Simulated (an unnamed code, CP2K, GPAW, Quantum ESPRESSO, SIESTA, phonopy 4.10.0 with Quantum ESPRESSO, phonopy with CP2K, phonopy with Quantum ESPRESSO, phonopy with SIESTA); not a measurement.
# GeN (Fm-3m): modes at Γ in several programs

Is this structure of GeN (Fm-3m) stable at the zone centre, and do the programs agree?

Program: Quantum ESPRESSO 7.5. Level of theory: DFT LDA, scalar-relativistic, plane waves, JTH PAW pseudopotentials (first level). Results are calculated unless marked as measured.

The structure was built from a prototype and need not be the compound's stable phase.

## Step 1: Starting point

Symmetry: Fm-3m, No. 225, cubic system. Conventional cell: a = 4.664 Å, b = 4.664 Å, c = 4.664 Å, α = 90.00°, β = 90.00°, γ = 90.00°. Ge has 6 N at 2.33 Å nearest. Nearest to N lie 6 Ge at 2.33 Å. Farther neighbours and most contacts between anions are not listed.

Coordinates:

```
CELL_PARAMETERS angstrom
0.00000 2.33198 2.33198
2.33198 0.00000 2.33198
2.33198 2.33198 0.00000
ATOMIC_POSITIONS crystal
Ge 0.00000 0.00000 0.00000
N 0.50000 0.50000 0.50000
```

## Step 2: A first look

A cheap run with smearing and empty bands tells whether the crystal has a gap, which sets the smearing width and the k meshes later on.

This step: DFT LDA, scalar-relativistic, plane waves, PAW; PAW set soft_1 (unnamed code).

The input, input.yaml:

```yaml
crystal:
  lattice:
    - [0.0, 2.33198, 2.33198]
    - [2.33198, 0.0, 2.33198]
    - [2.33198, 2.33198, 0.0]
  atoms:
    - { symbol: Ge, position: [0.0, 0.0, 0.0] }
    - { symbol: "N", position: [0.5, 0.5, 0.5] }
kpoints:
  mp_grid: { grid: [6, 6, 6] }
hamiltonian:
  xc: lda
  pseudopotentials: { kind: paw, paw: { folder: soft_1 }, xc_functional: pbe }
scf:
  occupations: { method: gaussian, width: 0.1 }
output:
  forces: true
  stress: true
  eigenvalues: true
```

Started as:

```bash
dft run input.yaml --threads 4 --pin off --max-ram 9216MiB --backend cpu --events-out ev --progress --plain --runs-dir out
```

Numbers of over 12 decimals in the logs are rounded to 6 here.

The log of the run:

```text
Engine: dft, x86_64-unknown-linux-gnu
Pseudopotentials: kind: paw
Pseudopotential: Ge, paw, valence charge 14, recommended cutoff 420 eV (normal), soft_1/Ge.paw
Pseudopotential: N, paw, valence charge 5, recommended cutoff 420 eV (normal), soft_1/N.paw
Functional definition: SPW92
  exchange = slater_x
  correlation = pw_c
Crystal: 2 atoms, lattice volume = 25.363 Å³
Basis set: ecut = 420 eV, 531 PW (Γ)
Bands: 14, of which v1, the nominal top of the filled ones, is band 10 counted from 1 (9 counted from 0)
Symmetry: 48 space group operations
Space group: Fm-3m (ITA 225), of the structure as read, at distance tolerance 2.9e-5 Å
k-points: 16 of 216
Non-local potential: Ge, projectors of the file, l = 0: 2, l = 1: 2, l = 2: 3, l = 3: 1
Non-local potential: N, projectors of the file, l = 0: 2, l = 1: 2, l = 2: 1
PAW form: soft (Blöchl's): semilocal exchange-correlation on the pseudo side does not see the compensation charge
[...]
E_ewald      = -1799.688811
  E_core_change = 1.988371  (= ΣΔE_core)
  E_smearing   = -0.009891  (= −TS)
  E_closure    = -0.000000  (closes the sum)
  Σ components = -4588.174322   (vs F -4588.174322, Δ=0.00e0)
--- Forces (eV/Å), atoms counted from 1 ---
  atom   1  Ge    -0.00000000     0.00000000     0.00000000
  atom   2  N      0.00000000    -0.00000000    -0.00000000
  max |Σ_I F_I| component: 9.89e-30 eV/Å
--- Stress (GPa, compression-positive) ---
      -21.897717       0.000000      -0.000000
        0.000000     -21.897717       0.000000
       -0.000000      -0.000000     -21.897717
  P = ⅓ Tr σ = -21.8977 GPa (-218.977 kbar)
--- Band table (eV; the first three rows and the last of 16) ---
  k-point 0: bands = [... 6 lower, 6.6735, 8.4801, 8.4801, 8.4801, 18.3608, 18.3608, 18.3608, 21.0417]
  k-point 1: bands = [... 6 lower, 4.7296, 8.4845, 8.4845, 9.8758, 16.1951, 16.9310, 16.9310, 20.6137]
  k-point 2: bands = [... 6 lower, 2.0417, 8.5397, 8.5397, 11.0643, 13.9814, 15.0675, 15.0675, 20.9874]
  k-point 15: bands = [... 6 lower, 3.2045, 3.8468, 5.3559, 9.5611, 15.6636, 16.3161, 17.0707, 20.3224]
[key lines of the parts left out:]
SCF converged after 6 iterations
Free energy (F): -4588.174322 eV
Fermi energy:    10.499944 eV
```

Wall time 0.41 s (4 threads of Intel Xeon at 2.70GHz, shared host); peak memory 0.29 GiB.

Worked out from the results:

```yaml
pressure: -21.90 GPa
volume_per_atom: 12.68 Å³
gap_on_the_k_mesh: 0 eV
```

No gap opens on this mesh, so smearing is kept; the start stands at -22 GPa.

## Step 3: Relaxing the cell, Quantum ESPRESSO LDA

A level has its own equilibrium cell, which is sought here; levels that aren't relaxed below take the first one's cell. Plane waves with JTH PAW potentials: the basis doesn't move with the atoms and converges with the cutoff.

This step: DFT LDA, scalar-relativistic, plane waves, JTH PAW pseudopotentials (Quantum ESPRESSO 7.5).

The input, relax.py:

```python
import os
import numpy as np
from ase.io import read, write
from ase.calculators.espresso import Espresso, EspressoProfile
from ase.constraints import FixSymmetry
from ase.optimize import BFGS
from ase.filters import FrechetCellFilter

def calculator(label):
    return Espresso(profile=EspressoProfile(command='mpirun -n 4 pw.x -nk 4', pseudo_dir=os.path.abspath('pseudo')), directory=label,
                    pseudopotentials={'Ge': 'Ge.upf', 'N': 'N.upf'}, kpts=(16, 16, 16),
                    input_data=dict(ecutwfc=68.0, ecutrho=340.0, occupations='smearing', smearing='fd', degauss=0.00735, conv_thr=1e-10,
                                    mixing_beta=0.7, electron_maxstep=200, tprnfor=True, tstress=True))

atoms = read('POSCAR')
atoms.set_constraint(FixSymmetry(atoms, symprec=1e-3))
atoms.calc = calculator('relax')
opt = BFGS(FrechetCellFilter(atoms), trajectory='relax.traj')
if not opt.run(fmax=0.002, steps=80):
    raise RuntimeError('relaxation not converged')
print('cell', atoms.cell.cellpar().round(4), 'volume per atom', round(atoms.get_volume() / len(atoms), 4))
```

The input, POSCAR:

```
Ge N 
 1.0000000000000000
     0.0000000000000000    2.3319800000000002    2.3319800000000002
     2.3319800000000002    0.0000000000000000    2.3319800000000002
     2.3319800000000002    2.3319800000000002    0.0000000000000000
 Ge  N  
   1   1
Direct
  0.0000000000000000  0.0000000000000000 -0.0000000000000000
  0.5000000000000000  0.5000000000000000  0.5000000000000000
```

Started as:

```bash
python relax.py
```

The log of the run:

```text
[clock times left out]
Step          Energy          fmax
BFGS:    0    -4586.648860        1.755849
BFGS:    1    -4586.768011        1.445700
BFGS:    2    -4586.949860        0.523282
BFGS:    3    -4586.970919        0.090899
BFGS:    4    -4586.971349        0.005326
BFGS:    5    -4586.971331        0.000049
cell [ 3.1124  3.1124  3.1124 60.     60.     60.    ] volume per atom 10.6592
```

The steps of the relaxation:

| step | energy less that of the first step (eV) | volume (Å³) |
| --- | --- | --- |
| 1 | 0.0000 | 25.36 |
| 2 | -0.1192 | 24.43 |
| 3 | -0.3010 | 20.50 |
| 4 | -0.3221 | 21.48 |
| 5 | -0.3225 | 21.33 |
| 6 | -0.3225 | 21.32 |

| conventional cell, symmetrised | before | after | change |
| --- | --- | --- | --- |
| a (Å) | 4.664 | 4.402 | -5.6 % |
| b (Å) | 4.664 | 4.402 | -5.6 % |
| c (Å) | 4.664 | 4.402 | -5.6 % |
| volume (Å³/atom) | 12.68 | 10.66 | -15.9 % |

The relaxed structure:

```
CELL_PARAMETERS angstrom
0.00000 2.20077 2.20077
2.20077 0.00000 2.20077
2.20077 2.20077 0.00000
ATOMIC_POSITIONS crystal
Ge 0.00000 0.00000 0.00000
N 0.50000 0.50000 0.50000
```

Worked out from the results:

- volume per atom: 10.66 Å³

The cutoff is raised for this step, since the stress converges more slowly than the forces and a low one would shrink the cell.

## Step 4: Displaced cells, Quantum ESPRESSO LDA (own cell)

At the zone centre all cells move alike, so single atoms of the unit cell are moved, by 0.02 Å along the few directions that symmetry leaves unlike.

The input, forces.py:

```python
import os
import numpy as np
from ase.io import read, write
from ase.calculators.espresso import Espresso, EspressoProfile
from glob import glob

def calculator(label):
    return Espresso(profile=EspressoProfile(command='mpirun -n 4 pw.x -nk 4', pseudo_dir=os.path.abspath('pseudo')), directory=label,
                    pseudopotentials={'Ge': 'Ge.upf', 'N': 'N.upf'}, kpts=(16, 16, 16),
                    input_data=dict(ecutwfc=50.0, ecutrho=250.0, occupations='smearing', smearing='fd', degauss=0.00735, conv_thr=1e-10,
                                    mixing_beta=0.7, electron_maxstep=200, tprnfor=True, tstress=False))

forces = []
for name in sorted(glob('POSCAR-*')):
    atoms = read(name, format='vasp')
    atoms.calc = calculator(name.replace('POSCAR', 'disp'))
    forces.append(atoms.get_forces())
    print(name, 'energy', round(atoms.get_potential_energy(), 6), 'eV  largest force', round(float(abs(forces[-1]).max()), 5), 'eV/A', flush=True)
np.save('forces.npy', np.array(forces))
```

The input, POSCAR:

```
Ge N 
 1.0000000000000000
     0.0000000000000000    2.2007739000000006    2.2007739000000011
     2.2007739000000011    0.0000000000000000    2.2007739000000006
     2.2007739000000011    2.2007739000000011    0.0000000000000000
 Ge  N  
   1   1
Direct
  0.0000000000000000  0.0000000000000000  0.0000000000000000
  0.4999999999999999  0.5000000000000000  0.5000000000000000
```

The input, displace.py:

```python
import phonopy
from phonopy.interface.calculator import read_crystal_structure, write_supercells_with_displacements

cell, info = read_crystal_structure('POSCAR', interface_mode='vasp')
ph = phonopy.Phonopy(cell, supercell_matrix=[1, 1, 1], primitive_matrix='P')
ph.generate_displacements(distance=0.02)
write_supercells_with_displacements('vasp', ph.supercell, ph.supercells_with_displacements)
ph.save('phonopy_disp.yaml')
print(len(ph.supercells_with_displacements), 'displaced supercells of', len(ph.supercell), 'atoms')
```

Started as:

```bash
python displace.py
python forces.py
```

The log of the run:

```text
POSCAR-001 energy -4586.962298 eV  largest force 0.0216 eV/A
POSCAR-002 energy -4586.962298 eV  largest force 0.02167 eV/A
```

The largest force component is 0.022 eV/Å. The forces are taken at 50 Ry, well under the cutoff of the relaxation, so they carry a larger basis error.

## Step 5: Force constants by phonopy, Quantum ESPRESSO LDA (own cell)

Forces over shifts give the constants, symmetry fills in the rest, and the drift of the forces is removed so that the acoustic modes vanish at Γ.

The input, phonons.py:

```python
import numpy as np
import phonopy

ph = phonopy.load('phonopy_disp.yaml', produce_fc=False, is_nac=False)
f = np.load('forces.npy')
ph.forces = f - f.mean(axis=1, keepdims=True)
ph.produce_force_constants()
ph.symmetrize_force_constants()
ph.run_qpoints([[0, 0, 0]])
print('THz', np.round(ph.qpoints.frequencies[0], 3))
ph.set_irreps([0, 0, 0], degeneracy_tolerance=0.05)
ph.show_irreps()
```

Started as:

```bash
python phonons.py
```

The log of the run:

```text
THz [-5.643 -5.643 -5.643 -0.    -0.    -0.   ]

-------------------------------
  Irreducible representations
-------------------------------
q-point: [0. 0. 0.]
Point group: m-3m
Point group at q-point: m-3m

Original rotation matrices:

     1         2         3         4         5         6
 --------  --------  --------  --------  --------  --------
  1  0  0  -1  0  0   1  1  1  -1 -1 -1   0  1  0   0 -1  0
  0  1  0   0 -1  0   0  0 -1   0  0  1   1  0  0  -1  0  0
  0  0  1   0  0 -1  -1  0  0   1  0  0  -1 -1 -1   1  1  1

     7         8         9        10        11        12
 --------  --------  --------  --------  --------  --------
  0  0 -1   0  0  1  -1 -1 -1   1  1  1   0 -1  0   0  1  0
  1  1  1  -1 -1 -1   0  0  1   0  0 -1  -1  0  0   1  0  0
  0 -1  0   0  1  0   0  1  0   0 -1  0   0  0 -1   0  0  1

    13        14        15        16        17        18
 --------  --------  --------  --------  --------  --------
  0  0  1   0  0 -1  -1  0  0   1  0  0   0  0  1   0  0 -1
 -1 -1 -1   1  1  1   0 -1  0   0  1  0   1  0  0  -1  0  0
  1  0  0  -1  0  0   1  1  1  -1 -1 -1   0  1  0   0 -1  0

    19        20        21        22        23        24
 --------  --------  --------  --------  --------  --------
 -1  0  0   1  0  0  -1 -1 -1   1  1  1   0 -1  0   0  1  0
  1  1  1  -1 -1 -1   0  1  0   0 -1  0   0  0 -1   0  0  1
  0  0 -1   0  0  1   1  0  0  -1  0  0   1  1  1  -1 -1 -1

    25        26        27        28        29        30
 --------  --------  --------  --------  --------  --------
  0  1  0   0 -1  0   0  0 -1   0  0  1   1  0  0  -1  0  0
 -1 -1 -1   1  1  1   0 -1  0   0  1  0   0  0  1   0  0 -1
  0  0  1   0  0 -1  -1  0  0   1  0  0  -1 -1 -1   1  1  1

    31        32        33        34        35        36
 --------  --------  --------  --------  --------  --------
  1  1  1  -1 -1 -1   0  1  0   0 -1  0   0  0 -1   0  0  1
[...]
37        38        39        40        41        42
 --------  --------  --------  --------  --------  --------
[...]
43        44        45        46        47        48
 --------  --------  --------  --------  --------  --------
[...]
Transformation matrix:

 0.000  0.500  0.500
 0.500  0.000  0.500
 0.500  0.500  0.000

Rotation matrices after transformation matrix:

     E         i        C4        S4       C4^2       sgh
 --------  --------  --------  --------  --------  --------
[...]
C4        S4       C4^2       sgh       C2        sgd
 --------  --------  --------  --------  --------  --------
[...]
C4^2       sgh       C2        sgd       C3        S6
 --------  --------  --------  --------  --------  --------
[...]
C2        sgd       C3        S6        C4        S4
 --------  --------  --------  --------  --------  --------
[...]
C3        S6        C2        sgd       C3        S6
 --------  --------  --------  --------  --------  --------
[...]
C4        S4        C3        S6        C4        S4
 --------  --------  --------  --------  --------  --------
[...]
0  1  0   0 -1  0   0  0  1   0  0 -1   0  0  1   0  0 -1
  1  0  0  -1  0  0   1  0  0  -1  0  0   0 -1  0   0  1  0

    C3        S6        C2        sgd       C3        S6
 --------  --------  --------  --------  --------  --------
  0 -1  0   0  1  0  -1  0  0   1  0  0   0 -1  0   0  1  0
  0  0  1   0  0 -1   0  0  1   0  0 -1   0  0 -1   0  0  1
 -1  0  0   1  0  0   0  1  0   0 -1  0   1  0  0  -1  0  0

    C2        sgd       C3        S6        C4        S4
 --------  --------  --------  --------  --------  --------
 -1  0  0   1  0  0   0  1  0   0 -1  0   1  0  0  -1  0  0
  0  0 -1   0  0  1   0  0 -1   0  0  1   0  0 -1   0  0  1
  0 -1  0   0  1  0  -1  0  0   1  0  0   0  1  0   0 -1  0

Character table:

  1 (  -5.643): T1u
    ( 3,   0.0) ( 3, 180.0) ( 1,   0.0) ( 1, 180.0) ( 1, 180.0) ( 1,   0.0)
    ( 1,   0.0) ( 1, 180.0) ( 1, 180.0) ( 1,   0.0) ( 1, 180.0) ( 1,   0.0)
    ( 1, 180.0) ( 1,   0.0) ( 1, 180.0) ( 1,   0.0) ( 0,   0.0) ( 0,   0.0)
    ( 1, 180.0) ( 1,   0.0) ( 0,   0.0) ( 0,   0.0) ( 1,   0.0) ( 1, 180.0)
    ( 0,   0.0) ( 0,   0.0) ( 1, 180.0) ( 1,   0.0) ( 0,   0.0) ( 0,   0.0)
    ( 1,   0.0) ( 1, 180.0) ( 0,   0.0) ( 0,   0.0) ( 1,   0.0) ( 1, 180.0)
    ( 0,   0.0) ( 0,   0.0) ( 1, 180.0) ( 1,   0.0) ( 0,   0.0) ( 0,   0.0)
    ( 1, 180.0) ( 1,   0.0) ( 0,   0.0) ( 0,   0.0) ( 1,   0.0) ( 1, 180.0)

  4 (  -0.000): T1u
    ( 3,   0.0) ( 3, 180.0) ( 1,   0.0) ( 1, 180.0) ( 1, 180.0) ( 1,   0.0)
    ( 1,   0.0) ( 1, 180.0) ( 1, 180.0) ( 1,   0.0) ( 1, 180.0) ( 1,   0.0)
    ( 1, 180.0) ( 1,   0.0) ( 1, 180.0) ( 1,   0.0) ( 0,   0.0) ( 0,   0.0)
    ( 1, 180.0) ( 1,   0.0) ( 0,   0.0) ( 0,   0.0) ( 1,   0.0) ( 1, 180.0)
    ( 0,   0.0) ( 0,   0.0) ( 1, 180.0) ( 1,   0.0) ( 0,   0.0) ( 0,   0.0)
    ( 1,   0.0) ( 1, 180.0) ( 0,   0.0) ( 0,   0.0) ( 1,   0.0) ( 1, 180.0)
    ( 0,   0.0) ( 0,   0.0) ( 1, 180.0) ( 1,   0.0) ( 0,   0.0) ( 0,   0.0)
    ( 1, 180.0) ( 1,   0.0) ( 0,   0.0) ( 0,   0.0) ( 1,   0.0) ( 1, 180.0)
```

Worked out from the results:

```yaml
highest_optical_zone_centre_mode_no_lo_to_term: -188.2 cm⁻¹
lowest_optical_zone_centre_mode: -188.2 cm⁻¹
```

No LO-TO term; unit eigenvectors of the mass-weighted matrix. Modes at Γ, with each element's share of the kinetic energy (negative means imaginary):

| mode | frequency (cm⁻¹) | symmetry | Ge % | N % |
| --- | --- | --- | --- | --- |
| 1 | -188.2 | T1u | 16 | 84 |
| 2 | -188.2 | T1u | 16 | 84 |
| 3 | -188.2 | T1u | 16 | 84 |
| 4 | 0.0 | T1u | 84 | 16 |
| 5 | 0.0 | T1u | 84 | 16 |
| 6 | 0.0 | T1u | 84 | 16 |

Displacements in mode 1 (-188.2 cm⁻¹), the largest set to 1:
```
Ge1  0.00  0.00 -0.19
N2   0.00  0.00  1.00
```

The lowest optical mode at Γ is imaginary, 188i cm⁻¹.

## Step 6: Displaced cells, GPAW LDA dzp

Atomic orbitals (dzp) on a grid make a smaller and less complete basis than plane waves.

This step: DFT LDA, scalar-relativistic, numerical atomic orbitals (dzp), GPAW PAW setups (GPAW 26.7.0).

The input, forces.py:

```python
import os
import numpy as np
from ase.io import read, write
from gpaw import GPAW, FermiDirac
from glob import glob
from ase.parallel import parprint, world

def calculator(label):
    return GPAW(mode='lcao', basis='dzp', h=0.14, xc='LDA', kpts={'size': (16, 16, 16), 'gamma': True},
                occupations=FermiDirac(0.1), convergence={'density': 1e-7}, maxiter=200, txt=label + '.txt')

forces = []
for name in sorted(glob('POSCAR-*')):
    atoms = read(name, format='vasp')
    atoms.calc = calculator(name.replace('POSCAR', 'disp'))
    forces.append(atoms.get_forces())
    parprint(name, 'energy', round(atoms.get_potential_energy(), 6), 'eV  largest force', round(float(abs(forces[-1]).max()), 5), 'eV/A', flush=True)
if world.rank == 0:
    np.save('forces.npy', np.array(forces))
```

POSCAR is that of step 4.

displace.py is that of step 4.

Started as:

```bash
python displace.py
mpirun -n 4 gpaw python forces.py
```

The log of the run:

```text
POSCAR-001 energy -13.033162 eV  largest force 0.01559 eV/A
```

The run was cut off at its time limit.

The time allotted to this level ran out, so this level gives no phonons.

## Step 7: Forces on displaced atoms, CP2K LDA DZVP-MOLOPT-SR-GTH

Gaussian orbitals (DZVP-MOLOPT-SR-GTH) carry the states and a plane-wave grid the density; both limit the forces.

This step: DFT LDA, Gaussian and plane waves, DZVP-MOLOPT-SR-GTH basis, GTH pseudopotentials (CP2K 2026.2).

The input, forces.py:

```python
import os
import numpy as np
from ase.io import read, write
from ase.units import Rydberg
from ase.calculators.cp2k import CP2K
from glob import glob

INP = '''&FORCE_EVAL
 &DFT
  &XC
   &XC_FUNCTIONAL PADE
   &END
  &END
  &MGRID
   REL_CUTOFF 60
  &END
  &QS
   EPS_DEFAULT 1E-12
  &END
  &KPOINTS
   SCHEME MONKHORST-PACK 16 16 16
   GAMMA_CENTERED T
  &END
  &SCF
   EPS_SCF 2E-8
   SCF_GUESS ATOMIC
   ADDED_MOS 8
   &DIAGONALIZATION
   &END
   &MIXING
    METHOD BROYDEN_MIXING
    ALPHA 0.2
    NBUFFER 10
   &END
   &SMEAR
    METHOD FERMI_DIRAC
    ELECTRONIC_TEMPERATURE 1160
   &END
  &END
 &END
&END'''

def calculator(label):
    return CP2K(command='mpirun -n 4 cp2k.psmp -s', label=label, xc=None, basis_set='DZVP-MOLOPT-SR-GTH', basis_set_file='BASIS_MOLOPT',
                potential_file='GTH_POTENTIALS', pseudo_potential='GTH-PADE', cutoff=1200 * Rydberg, max_scf=200,
                stress_tensor=False, print_level='MEDIUM', inp=INP)

forces = []
for name in sorted(glob('POSCAR-*')):
    atoms = read(name, format='vasp')
    atoms.calc = calculator(name.replace('POSCAR', 'disp'))
    forces.append(atoms.get_forces())
    print(name, 'energy', round(atoms.get_potential_energy(), 6), 'eV  largest force', round(float(abs(forces[-1]).max()), 5), 'eV/A', flush=True)
    atoms.calc.close()
np.save('forces.npy', np.array(forces))
```

POSCAR is that of step 6.

displace.py is that of step 6.

Started as:

```bash
python displace.py
python forces.py
```

The log of the run:

```text
POSCAR-001 energy -378.362723 eV  largest force 0.02765 eV/A
POSCAR-002 energy -378.362718 eV  largest force 0.02765 eV/A
```

Numbers from this step:

* net force left over, by displaced cell: 0, 4.00e-5 eV/Å

The largest force component is 0.028 eV/Å.

(Continued in part 2 of 2.)

[Host names and launcher messages were left out of these logs when they were recorded.]

[Logs are printed without paths, hosts, clocks, repeated set-up lines and the standing remarks that a program may print on its own settings, such as how far it seeks lower states.]

[Hosts, paths, dates, database ids (printed as entryN), source tags and the programs' standing remarks are cut or masked in the printed files.]
